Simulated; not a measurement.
# Puckered SnS bilayer (AA) in a perpendicular field

Wanted: the out-of-plane response of the puckered SnS bilayer (AA). A positive field points along +c.

Program: an electronic-structure code. Level of theory: plane-wave DFT, PBE-D3(BJ), built-in PAW. Results are calculated unless marked as measured.

## (1) Set-up

The cell holds 8 atoms: 4 Sn and 4 S. Its edges and angles: a = 4.300 Å, b = 4.080 Å, c = 47.575 Å, α = 90.0°, β = 90.0°, γ = 90.0°. Regions: layer 1: puckered SnS, 4 atoms (2 Sn and 2 S); layer 2: puckered SnS, 4 atoms (2 Sn and 2 S). Vacuum lies along c.

## (2) Relaxation

The starting cell is a guess, so the in-plane lattice and the atoms are relaxed first, with the slab cut off from its images along the normal.

input.yaml reads:

```yaml
crystal:
  lattice:
    - [4.3, 0.0, 0.0]
    - [0.0, 4.08, 0.0]
    - [0.0, 0.0, 47.5751999986]
  atoms:
    - { symbol: Sn, position: [0.06, 0.0, 0.4130303183] }
    - { symbol: S, position: [0.44, 0.5, 0.4151322538] }
    - { symbol: S, position: [0.94, 0.0, 0.4663690326] }
    - { symbol: Sn, position: [0.56, 0.5, 0.4684709681] }
    - { symbol: Sn, position: [0.06, 0.0, 0.5315290319] }
    - { symbol: S, position: [0.44, 0.5, 0.5336309674] }
    - { symbol: S, position: [0.94, 0.0, 0.5848677462] }
    - { symbol: Sn, position: [0.56, 0.5, 0.5869696817] }
  periodic: [true, true, false]
kpoints:
  mp_grid: { grid: [8, 8, 1] }
hamiltonian:
  xc: pbe
  dispersion: d3bj
scf:
  occupations: { method: fermi_dirac, width: 0.05 }
  convergence: { dr2_threshold: 1.0e-09 }
relax:
  f_tol: 0.004
  max_steps: 90
  cell: {}
output:
  write_potential: true
  write_density: true
  volumetric_format: npy
```

On the command line:

```
$ dft run input.yaml --threads 4 --pin off --max-ram 8192MiB --backend cpu --events-out ev --progress --plain --runs-dir out
```

Numbers of over 12 decimals in the logs are rounded to 6 here.

Log:

```text
Warning: relax.cell: scf.convergence.dr2_threshold = 1e-9 eV is looser than the 2.39533196444e-10 eV advised for a relaxation that steers and ends on the stress (1e-10 eV for each atom of the cell: 8, times the square of relax.cell.stress_2d_tol = 0.05 N/m over 18.3 Å (the atoms' height at the walk's start and 5 Å past either face), 2.736e-2 GPa, over a crystal's default 0.05). What an SCF threshold leaves in a stress goes as its square root, and in the free energy as the threshold itself, and one threshold admits the most on a small cell: [figures from the program's tests cut] Set scf.convergence.dr2_threshold to 2.39533196444e-10 eV or tighter. [rest of the remark cut]
Engine: dft, aarch64-unknown-linux-gnu
Pseudopotentials: kind: paw
Pseudopotential: Sn, paw, valence charge 14, recommended cutoff 420 eV (normal), Sn.paw
Pseudopotential: S, paw, valence charge 6, recommended cutoff 420 eV (normal), S.paw
Functional definition: PBE
  parameter kappa = 0.804
  parameter beta = 0.066725
  exchange = pbe_x(kappa = kappa, mu = beta*pi^2/3)
  correlation = pbe_c(beta = beta)
Crystal: 8 atoms, lattice volume = 834.659 Å³
Basis set: ecut = 420 eV, 16289 PW (Γ), exchange–correlation on 60×60×640 points (8 copies of the dense FFT grid, shifted against one another)
Bands: 48, of which v1, the nominal top of the filled ones, is band 40 counted from 1 (39 counted from 0)
Symmetry: 4 space group operations
Space group: Pmn21 (ITA 31), of the structure as read, at distance tolerance 9.4e-5 Å
k-points: 25 of 64 (time reversal used)
Non-local potential: Sn, projectors of the file, l = 0: 2, l = 1: 2, l = 2: 2, l = 3: 2
Non-local potential: S, projectors of the file, l = 0: 2, l = 1: 2, l = 2: 2
PAW form: soft (Blöchl's): semilocal exchange-correlation on the pseudo side does not see the compensation charge
PAW one-centre angular grid: Sn, 590 points (default); XC on 64 Gauss nodes
PAW one-centre angular grid: S, 110 points (default); XC on 64 Gauss nodes
Initial density: superposition of atomic densities (neutral atoms: chi_scale 0, normalization atom), corrected by the library's trained network
Initial wavefunctions: pseudopotential atomic-orbital guess
Functional: x = pbe(κ = 0.804, μ = 0.219515), c = pbe(β = 0.066725)
SCF iter   1: F=—  HF=-27710.123106 eV  |F-HF|=—  |Δ(HF+E_count)|=         —  Δρ=9.71e-4  dr2=2.12e-2  ethr=1.77e-3  ⟨swp⟩=12.0  Hψ=7103  notcnv=0
preconditioner: auto → Resta (q_TF=auto, 1.846 Å⁻¹)  ε∞=1.5  [insulator: Δε(μ)=1.204 eV  Ē_g=16.243 eV  σ=0.050 eV  W_gap=1.00  n_scr=90 (ndim 8)  ℏωp=11.5 eV  f_vac=0.736  D(μ)=0.00/eV (n_scr^D=0)  ε∞_Penn≈1.5  vacuum switching on, ρ_ref=1.9e-2 e/Å³]
SCF iter   2: F=—  HF=-27710.123285 eV  |F-HF|=—  |Δ(HF+E_count)|=   1.79e-4  Δρ=7.25e-4  dr2=3.35e-2  ethr=2.65e-5  ⟨swp⟩=3.8  Hψ=3100  notcnv=0  defer=46
SCF iter   3: F=—  HF=-27710.119912 eV  |F-HF|=—  |Δ(HF+E_count)|=   3.37e-3  Δρ=3.92e-4  dr2=5.39e-3  ethr=2.65e-5  ⟨swp⟩=2.6  Hψ=1764  notcnv=0  defer=46
SCF iter   4: F=—  HF=-27710.119700 eV  |F-HF|=—  |Δ(HF+E_count)|=   2.12e-4  Δρ=1.63e-4  dr2=2.86e-4  ethr=6.73e-6  ⟨swp⟩=2.8  Hψ=1548  notcnv=0  defer=46
SCF iter   5: F=—  HF=-27710.119885 eV  |F-HF|=—  |Δ(HF+E_count)|=   1.85e-4  Δρ=5.31e-5  dr2=3.20e-5  ethr=3.57e-7  ⟨swp⟩=3.6  Hψ=2719  notcnv=0  defer=46
SCF iter   6: F=—  HF=-27710.120114 eV  |F-HF|=—  |Δ(HF+E_count)|=   2.29e-4  Δρ=1.90e-5  dr2=3.21e-6  ethr=4.00e-8  ⟨swp⟩=2.9  Hψ=2436  notcnv=0  defer=46
SCF iter   7: F=—  HF=-27710.120193 eV  |F-HF|=—  |Δ(HF+E_count)|=   7.85e-5  Δρ=5.99e-6  dr2=4.60e-7  ethr=4.01e-9  ⟨swp⟩=2.8  Hψ=2519  notcnv=0  defer=46
SCF iter   8: F=—  HF=-27710.120193 eV  |F-HF|=—  |Δ(HF+E_count)|=   2.68e-8  Δρ=1.83e-6  dr2=3.47e-8  ethr=5.75e-10  ⟨swp⟩=3.6  Hψ=2651  notcnv=0  defer=46
SCF iter   9: F=—  HF=-27710.120193 eV  |F-HF|=—  |Δ(HF+E_count)|=   4.35e-8  Δρ=5.36e-7  dr2=2.59e-9  ethr=4.34e-11  ⟨swp⟩=3.0  Hψ=2494  notcnv=0  defer=46
SCF iter  10: F=-27710.120193 eV  HF=-27710.120193 eV  |F-HF|=2.69e-10  |Δ(HF+E_count)|=   6.58e-9  Δρ=1.43e-7  dr2=2.42e-10  ethr=1.25e-12  ⟨swp⟩=12.0  Hψ=9736  notcnv=0
SCF 1 converged in 10 iterations: F = -27710.120193 eV  dr2 = 2.42e-10
  greatest PAW one-centre occupation: 0.992 electrons in one spin orbital (limit 2), on the Sn atom at site 3 (counted from 0), in its partial waves of l = 2
relax step   1: F+E_penalty+E_count = -27710.12019284 eV  Δ(F+E_penalty+E_count) = +0.000e0 eV  max|allowed force component| = 7.559e-1 eV/Å  Δτ_max = 0.0000 Å  P = +3.313 N/m  Ω = 834.659 Å³  fix = [c, alpha, beta]  reactions: c +0.000 N/m  (10 SCF iters, accepted)
Crystal: 8 atoms, lattice volume = 835.830 Å³
Basis set: ecut = 420 eV, 16305 PW (Γ), exchange–correlation on 60×60×640 points (8 copies of the dense FFT grid, shifted against one another)
Initial density: handed on by an earlier stage of this run
Initial wavefunctions: those handed on with the density
iter 1 solved again at ethr=2.02e-4 eV; its pass at ethr=3.10e-3 eV (dr2=1.62e-1 eV) is discarded
SCF iter   1: F=—  HF=-27710.512845 eV  |F-HF|=—  |Δ(HF+E_count)|=         —  Δρ=3.62e-3  dr2=1.62e-1  ethr=2.02e-4  ⟨swp⟩=2.7  Hψ=8548  notcnv=0
preconditioner: auto → Resta (q_TF=auto, 1.845 Å⁻¹)  ε∞=1.5  [insulator: Δε(μ)=1.189 eV  Ē_g=16.001 eV  σ=0.050 eV  W_gap=1.00  n_scr=90 (ndim 8)  ℏωp=11.5 eV  f_vac=0.729  D(μ)=0.00/eV (n_scr^D=0)  ε∞_Penn≈1.5  vacuum switching on, ρ_ref=1.9e-2 e/Å³]
SCF iter   2: F=—  HF=-27710.479388 eV  |F-HF|=—  |Δ(HF+E_count)|=   3.35e-2  Δρ=2.03e-3  dr2=2.96e-2  ethr=2.02e-4  ⟨swp⟩=4.4  Hψ=2693  notcnv=0
SCF iter   3: F=—  HF=-27710.478078 eV  |F-HF|=—  |Δ(HF+E_count)|=   1.31e-3  Δρ=8.54e-4  dr2=1.31e-2  ethr=3.70e-5  ⟨swp⟩=3.4  Hψ=2235  notcnv=0
SCF iter   4: F=—  HF=-27710.480209 eV  |F-HF|=—  |Δ(HF+E_count)|=   2.13e-3  Δρ=5.84e-4  dr2=2.56e-2  ethr=1.64e-5  ⟨swp⟩=4.0  Hψ=2400  notcnv=0
SCF iter   5: F=—  HF=-27710.477199 eV  |F-HF|=—  |Δ(HF+E_count)|=   3.01e-3  Δρ=1.45e-4  dr2=1.52e-4  ethr=1.64e-5  ⟨swp⟩=2.9  Hψ=1625  notcnv=0
SCF iter   6: F=—  HF=-27710.477251 eV  |F-HF|=—  |Δ(HF+E_count)|=   5.22e-5  Δρ=4.58e-5  dr2=1.53e-5  ethr=1.90e-7  ⟨swp⟩=3.2  Hψ=2656  notcnv=0
SCF iter   7: F=—  HF=-27710.477297 eV  |F-HF|=—  |Δ(HF+E_count)|=   4.59e-5  Δρ=1.43e-5  dr2=1.32e-6  ethr=1.92e-8  ⟨swp⟩=3.3  Hψ=2484  notcnv=0
SCF iter   8: F=—  HF=-27710.477371 eV  |F-HF|=—  |Δ(HF+E_count)|=   7.39e-5  Δρ=3.84e-6  dr2=1.32e-7  ethr=1.65e-9  ⟨swp⟩=3.5  Hψ=2545  notcnv=0
SCF iter   9: F=—  HF=-27710.477371 eV  |F-HF|=—  |Δ(HF+E_count)|=   4.92e-8  Δρ=1.37e-6  dr2=1.51e-8  ethr=1.65e-10  ⟨swp⟩=3.2  Hψ=2564  notcnv=0
[...]
relax step   4: F+E_penalty+E_count = -27710.52914475 eV  Δ(F+E_penalty+E_count) = -1.383e-2 eV  max|allowed force component| = 9.549e-2 eV/Å  Δτ_max = 0.0380 Å  P = -0.180 N/m  Ω = 822.233 Å³  energy of the carried Pulay correction = +5.913e-4 eV  fix = [c, alpha, beta]  reactions: c -0.000 N/m  (10 SCF iters, accepted)
relax step   5: F+E_penalty+E_count = -27710.53858171 eV  Δ(F+E_penalty+E_count) = -9.437e-3 eV  max|allowed force component| = 1.774e-2 eV/Å  Δτ_max = 0.0456 Å  P = -0.095 N/m  Ω = 813.860 Å³  energy of the carried Pulay correction = +9.947e-4 eV  fix = [c, alpha, beta]  reactions: c -0.000 N/m  (9 SCF iters, accepted)
relax step   6: F+E_penalty+E_count = -27710.54052200 eV  Δ(F+E_penalty+E_count) = -1.940e-3 eV  max|allowed force component| = 1.392e-2 eV/Å  Δτ_max = 0.0173 Å  P = +0.002 N/m  Ω = 810.038 Å³  energy of the carried Pulay correction = +1.180e-3 eV  fix = [c, alpha, beta]  reactions: c -0.000 N/m  (9 SCF iters, accepted)
relax step   7: F+E_penalty+E_count = -27710.54230990 eV  Δ(F+E_penalty+E_count) = -1.788e-3 eV  max|allowed force component| = 1.902e-2 eV/Å  Δτ_max = 0.0186 Å  P = +0.086 N/m  Ω = 806.021 Å³  energy of the carried Pulay correction = +1.376e-3 eV  fix = [c, alpha, beta]  reactions: c -0.000 N/m  (9 SCF iters, accepted)
relax step   8: F+E_penalty+E_count = -27710.54462591 eV  Δ(F+E_penalty+E_count) = -2.316e-3 eV  max|allowed force component| = 1.772e-2 eV/Å  Δτ_max = 0.0389 Å  P = -0.051 N/m  Ω = 804.094 Å³  energy of the carried Pulay correction = +1.470e-3 eV  fix = [c, alpha, beta]  reactions: c -0.000 N/m  (9 SCF iters, accepted)
relax step   9: F+E_penalty+E_count = -27710.54478576 eV  Δ(F+E_penalty+E_count) = -1.599e-4 eV  max|allowed force component| = 1.368e-2 eV/Å  Δτ_max = 0.0132 Å  P = +0.054 N/m  Ω = 801.722 Å³  energy of the carried Pulay correction = +1.587e-3 eV  fix = [c, alpha, beta]  reactions: c +0.000 N/m  (9 SCF iters, accepted)
relax step  10: F+E_penalty+E_count = -27710.54495469 eV  Δ(F+E_penalty+E_count) = -1.689e-4 eV  max|allowed force component| = 8.121e-4 eV/Å  Δτ_max = 0.0070 Å  P = +0.002 N/m  Ω = 802.953 Å³  energy of the carried Pulay correction = +1.526e-3 eV  fix = [c, alpha, beta]  reactions: c +0.000 N/m  (8 SCF iters, accepted)
Initial wavefunctions: pseudopotential atomic-orbital guess (no wavefunctions were taken with the density)
iter 1 solved again at ethr=7.62e-7 eV; its pass at ethr=3.10e-3 eV (dr2=6.10e-4 eV) is discarded
SCF iter   1: F=—  HF=-27710.543452 eV  |F-HF|=—  |Δ(HF+E_count)|=         —  Δρ=1.75e-5  dr2=3.47e-7  ethr=7.62e-7  ⟨swp⟩=5.5  Hψ=11596  notcnv=0
eigensolver tolerance schedule: the retry pair's looser diagonalisation over-reported the residual by 1757.20 of it (diagonalisation noise at 0.76 of the residual, at the tolerance the schedule requests for it); recorded, not acted on — ethr = c·dr2/N_el stays at c = 1.0e-1
preconditioner: auto → Resta (q_TF=auto, 1.858 Å⁻¹)  ε∞=1.5  [insulator: Δε(μ)=1.070 eV  Ē_g=16.101 eV  σ=0.050 eV  W_gap=1.00  n_scr=92 (ndim 8)  ℏωp=11.7 eV  f_vac=0.726  D(μ)=0.00/eV (n_scr^D=0)  ε∞_Penn≈1.5  vacuum switching on, ρ_ref=1.9e-2 e/Å³]
SCF iter   2: F=—  HF=-27710.543778 eV  |F-HF|=—  |Δ(HF+E_count)|=   3.26e-4  Δρ=8.81e-6  dr2=8.77e-8  ethr=4.33e-10  ⟨swp⟩=4.5  Hψ=3788  notcnv=0
SCF iter   3: F=—  HF=-27710.543778 eV  |F-HF|=—  |Δ(HF+E_count)|=   3.18e-7  Δρ=1.57e-6  dr2=5.54e-8  ethr=1.10e-10  ⟨swp⟩=2.6  Hψ=2345  notcnv=0
SCF iter   4: F=—  HF=-27710.543778 eV  |F-HF|=—  |Δ(HF+E_count)|=  6.26e-10  Δρ=8.78e-7  dr2=4.30e-8  ethr=6.93e-11  ⟨swp⟩=3.4  Hψ=2318  notcnv=0
SCF iter   5: F=—  HF=-27710.543778 eV  |F-HF|=—  |Δ(HF+E_count)|=   3.41e-9  Δρ=3.64e-7  dr2=1.24e-9  ethr=5.37e-11  ⟨swp⟩=2.2  Hψ=1499  notcnv=0
SCF iter   6: F=-27710.543778 eV  HF=-27710.543778 eV  |F-HF|=1.02e-10  |Δ(HF+E_count)|=  1.06e-10  Δρ=1.46e-7  dr2=1.75e-10  ethr=1.25e-12  ⟨swp⟩=16.5  Hψ=10285  notcnv=0
SCF 11 converged in 6 iterations: F = -27710.543778 eV  dr2 = 1.75e-10
relax step  11: F+E_penalty+E_count = -27710.54377783 eV  Δ(F+E_penalty+E_count) = +1.177e-3 eV  max|allowed force component| = 9.743e-4 eV/Å  Δτ_max = 0.0000 Å  P = -0.007 N/m  Ω = 802.953 Å³  fix = [c, alpha, beta]  reactions: c -0.000 N/m  stress off target by 1.11e-2 N/m on what of the cell is left free  SCF on the basis re-selected at this cell (its energy is not comparable with the rows above)  (6 SCF iters)
basis re-selected at this cell: Δ(F+E_penalty+E_count) = +1.177e-3 eV, ΔP = -0.008 N/m vs the last step (what re-selecting the basis moved, of the pressure what is left beyond the Pulay correction that the steps carried, after the strain that the cell walked since its last selection, with what the two solves' SCF thresholds leave and, on support functions, any second-order correction that the steps lacked; it is no m [...]
SCF converged after 6 iterations
Free energy (F): -27710.543778 eV
Harris-Foulkes:  -27710.543778 eV  (|F-HF|=1.02e-10)
Internal energy: -27710.543775 eV  (E = F + TS)
E sigma→0 (E₀):  -27710.543777 eV
Entropy (-TS):   -0.000003 eV (-0.000 meV/atom)
Fermi energy:    -3.884488 eV
--- Per-component energies (eV) ---
  E_band       = -1407.248079
  E_kinetic    = 1166.739474
  E_local      = -280078.274469  (includes V_loc(G=0)·N_el)
  E_nonlocal   = -16.875151
  E_hartree    = 139837.860669
  E_xc         = -1920.961232
  E_vxc        = -735.031075  (∫ρ·V_xc dr)
  E_paw        = -18933.428487  (= ΣΔE_a)
  E_vpaw       = -1419.529172  (= ΣTr[D̂ρ^β])
  E_aug_tail   = 0.000005  (compensation charges beyond the density's cutoff)
  E_ewald      = 132236.560843
  E_disp       = -2.165427  (pairwise vdW)
  E_smearing   = -0.000003  (= −TS)
  E_closure    = 0.000000  (closes the sum)
  Σ components = -27710.543778   (vs F -27710.543778, Δ=0.00e0)
--- Forces (eV/Å), atoms counted from 1 ---
  atom   1  Sn     0.00041864     0.00000000    -0.00056972
  atom   2  S     -0.00042285    -0.00000000    -0.00097429
  atom   3  S      0.00019205    -0.00000000     0.00003735
  atom   4  Sn    -0.00018836     0.00000000    -0.00016399
  atom   5  Sn    -0.00018836     0.00000000     0.00016399
  atom   6  S      0.00019205    -0.00000000    -0.00003735
  atom   7  S     -0.00042285    -0.00000000     0.00097429
  atom   8  Sn     0.00041864     0.00000000     0.00056972
  max |Σ_I F_I| component: 1.03e-6 eV/Å
--- 2D stress c σ (N/m, compression-positive) ---
       -0.002024       0.000000       0.000000
        0.000000      -0.011131      -0.000000
        0.000000      -0.000000      -0.000000
  P = ½ c Tr σ = -0.0066 N/m
--- Band table (eV; the first three rows and the last of 25) ---
  k-point 0: bands = [... 36 lower, -6.4126, -6.3914, -5.1424, -4.4478, -3.3777, -2.0068, -1.0309, -0.8292, ... 4 higher]
  k-point 1: bands = [... 36 lower, -6.0449, -5.9754, -5.2262, -4.5129, -3.2651, -1.9108, -1.0767, -0.7175, ... 4 higher]
  k-point 2: bands = [... 36 lower, -5.4861, -5.2497, -5.2345, -4.7521, -2.8841, -2.3421, -1.9303, -1.6155, ... 4 higher]
  k-point 24: bands = [... 36 lower, -6.7137, -6.7137, -5.8079, -5.8079, -1.2236, -1.2236, -0.9841, -0.9841, ... 4 higher]
  the weakly bound empty levels are not read free of the cell's end (no_gap_told)
--- Relaxed structure (10 steps of the walk, 10 accepted, 1 SCFs on fresh bases) ---
  F+E_penalty+E_count = -27710.54377783 eV   max|allowed force component| = 9.743e-4 eV/Å   (the final SCF, on the basis selected at the relaxed cell)
  cell:  # Å, volume = 802.9525 Å³
    - [4.155937, 0, 0]
    - [0, 4.061068, 0]
    - [0, 0, 47.5751999986]
  atoms:
    - { symbol: Sn, position: [0.029909, 0, 0.406194] }
    - { symbol: S, position: [0.473762, 0.5, 0.412074] }
    - { symbol: S, position: [0.973899, 0, 0.460649] }
    - { symbol: Sn, position: [0.522430, 0.5, 0.466554] }
    - { symbol: Sn, position: [0.022430, 0, 0.533446] }
    - { symbol: S, position: [0.473899, 0.5, 0.539351] }
    - { symbol: S, position: [0.973762, 0, 0.587926] }
    - { symbol: Sn, position: [0.529909, 0.5, 0.593806] }
```

The job ended after 5.4 min (4 threads of Arm Neoverse V1, shared host; peak memory 1.6 GiB).

The steps of the relaxation:

```tsv
step	energy less that of the first step (eV)	largest force component (eV/Å)	volume (Å³)
1	0.0000	0.7559	834.66
2	-0.3572	0.1740	835.83
3	-0.3951	0.1306	827.23
4	-0.4090	0.0955	822.23
5	-0.4184	0.0177	813.86
6	-0.4203	0.0139	810.04
7	-0.4221	0.0190	806.02
8	-0.4244	0.0177	804.09
9	-0.4246	0.0137	801.72
10	-0.4248	0.0008	802.95
11*	-0.4236	0.0010	802.95
```

Relaxation steps marked * repeat the geometry before them on a plane-wave basis chosen anew for their cell, so energy and pressure can jump there.

The run keeps the 4 symmetry operations that it works with, so distortions that break them were not tested.

```tsv
cell as run	before	after	change
a (Å)	4.300	4.156	-3.4 %
b (Å)	4.080	4.061	-0.5 %
```

The atoms that moved most (Å, along periodic axes as changes of fractional coordinates times the final cell, across vacuum about the mean position):

```tsv
atom	dx	dy	dz	length
Sn1	-0.125	0.000	-0.325	0.348
Sn8	-0.125	0.000	0.325	0.348
S6	0.141	0.000	0.272	0.306
S3	0.141	0.000	-0.272	0.306
S2	0.140	0.000	-0.145	0.202
S7	0.140	0.000	0.145	0.202
Sn5	-0.156	0.000	0.091	0.181
Sn4	-0.156	0.000	-0.091	0.181
```

The relaxed structure:

```cif
data_structure
_symmetry_space_group_name_H-M 'P 1'
_symmetry_Int_Tables_number 1
_cell_length_a 4.1559
_cell_length_b 4.0611
_cell_length_c 47.5752
_cell_angle_alpha 90.000
_cell_angle_beta 90.000
_cell_angle_gamma 90.000
_cell_volume 802.95
loop_
_atom_site_label
_atom_site_type_symbol
_atom_site_fract_x
_atom_site_fract_y
_atom_site_fract_z
_atom_site_occupancy
Sn1 Sn 0.02991 0.00000 0.40619 1
S2 S 0.47376 0.50000 0.41207 1
S3 S 0.97390 0.00000 0.46065 1
Sn4 Sn 0.52243 0.50000 0.46655 1
Sn5 Sn 0.02243 0.00000 0.53345 1
S6 S 0.47390 0.50000 0.53935 1
S7 S 0.97376 0.00000 0.58793 1
Sn8 Sn 0.52991 0.50000 0.59381 1
```

The lattice constant a goes from 4.300 to 4.156 Å.

[end of part 1 of 3]

[Logs are printed without paths, hosts, clocks, repeated set-up lines and the standing remarks that a program may print on its own settings, such as how far it seeks lower states.]

[Hosts, paths, dates, database ids (printed as entryN), source tags and the programs' standing remarks are cut or masked in the printed files.]

[Maps of the electrostatic potential energy from the program leave out the sawtooth potential of an applied field or a dipole correction, so their vacuum need not be flat; planar profiles and work functions include it.]
